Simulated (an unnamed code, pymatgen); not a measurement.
## ZnCd: diffraction from a script

Wanted: positions, intensities and indices of the lines of ZnCd. A made-up structure: cell and coordinates come from a PBE relaxation of a made-up starting structure.

Library: pymatgen 2026.9.24; kinematic powder X-ray diffraction, neutral independent atoms without anomalous dispersion, Lorentz-polarisation factor of an unpolarised beam without monochromator.

## Run 1: Cu Kα (mean) X-rays, λ = 1.54184 Å

run.py:

```python
from pymatgen.analysis.diffraction.xrd import XRDCalculator
from pymatgen.core import Lattice, Structure

s = Structure.from_spacegroup(
    "Pm-3m", Lattice.cubic(3.39631),
    ["Cd", "Zn"],
    [[0.5, 0.5, 0.5],
     [0, 0, 0]], tol=1e-3)
print(s.composition.formula, "|", len(s), "sites | density %.3f g/cm^3" % s.density)
calc = XRDCalculator(wavelength="CuKa")
pat = calc.get_pattern(s, two_theta_range=(0, 80))
from math import pi
print("  2theta        Q        d        I  hkl")
for tt, d, i, hkls in zip(pat.x, pat.d_hkls, pat.y, pat.hkls):
    if i >= 1:
        print(f"{tt:8.3f} {2 * pi / d:8.4f} {d:8.4f} {i:8.2f}  " + " ".join("(" + " ".join(map(str, h["hkl"])) + ")x%d" % h["multiplicity"] for h in hkls))
```

```console
$ python run.py
```

```text
Zn1 Cd1 | 2 sites | density 7.537 g/cm^3
  2theta        Q        d        I  hkl
  26.240   1.8500   3.3963     6.94  (1 0 0)x6
  37.448   2.6163   2.4016   100.00  (1 1 0)x12
  46.302   3.2043   1.9609     1.91  (1 1 1)x8
  53.998   3.7000   1.6982    16.62  (2 0 0)x6
  61.003   4.1367   1.5189     2.46  (2 1 0)x24
  67.560   4.5316   1.3865    32.65  (2 1 1)x24
  79.885   5.2326   1.2008    10.04  (2 2 0)x12
```

It took 1.1 s on 4 threads of Arm Neoverse V2, on a shared host, peak memory 0.16 GiB.

7 lines are printed; the strongest is 110 at 37.45° (d = 2.402 Å).

**Reading.** The cell of run 1 is cubic, Pm-3m. In the true structure no condition holds for general hkl: the lattice is primitive. The space group sets no further condition on zones or rows. Absences alone leave P23, Pm-3, P432, P-43m and Pm-3m; intensities must choose among them.

[Logs are printed without paths, hosts, clocks, repeated set-up lines and the standing remarks that a program may print on its own settings, such as how far it seeks lower states.]

[A formula made up here can match a known compound.]
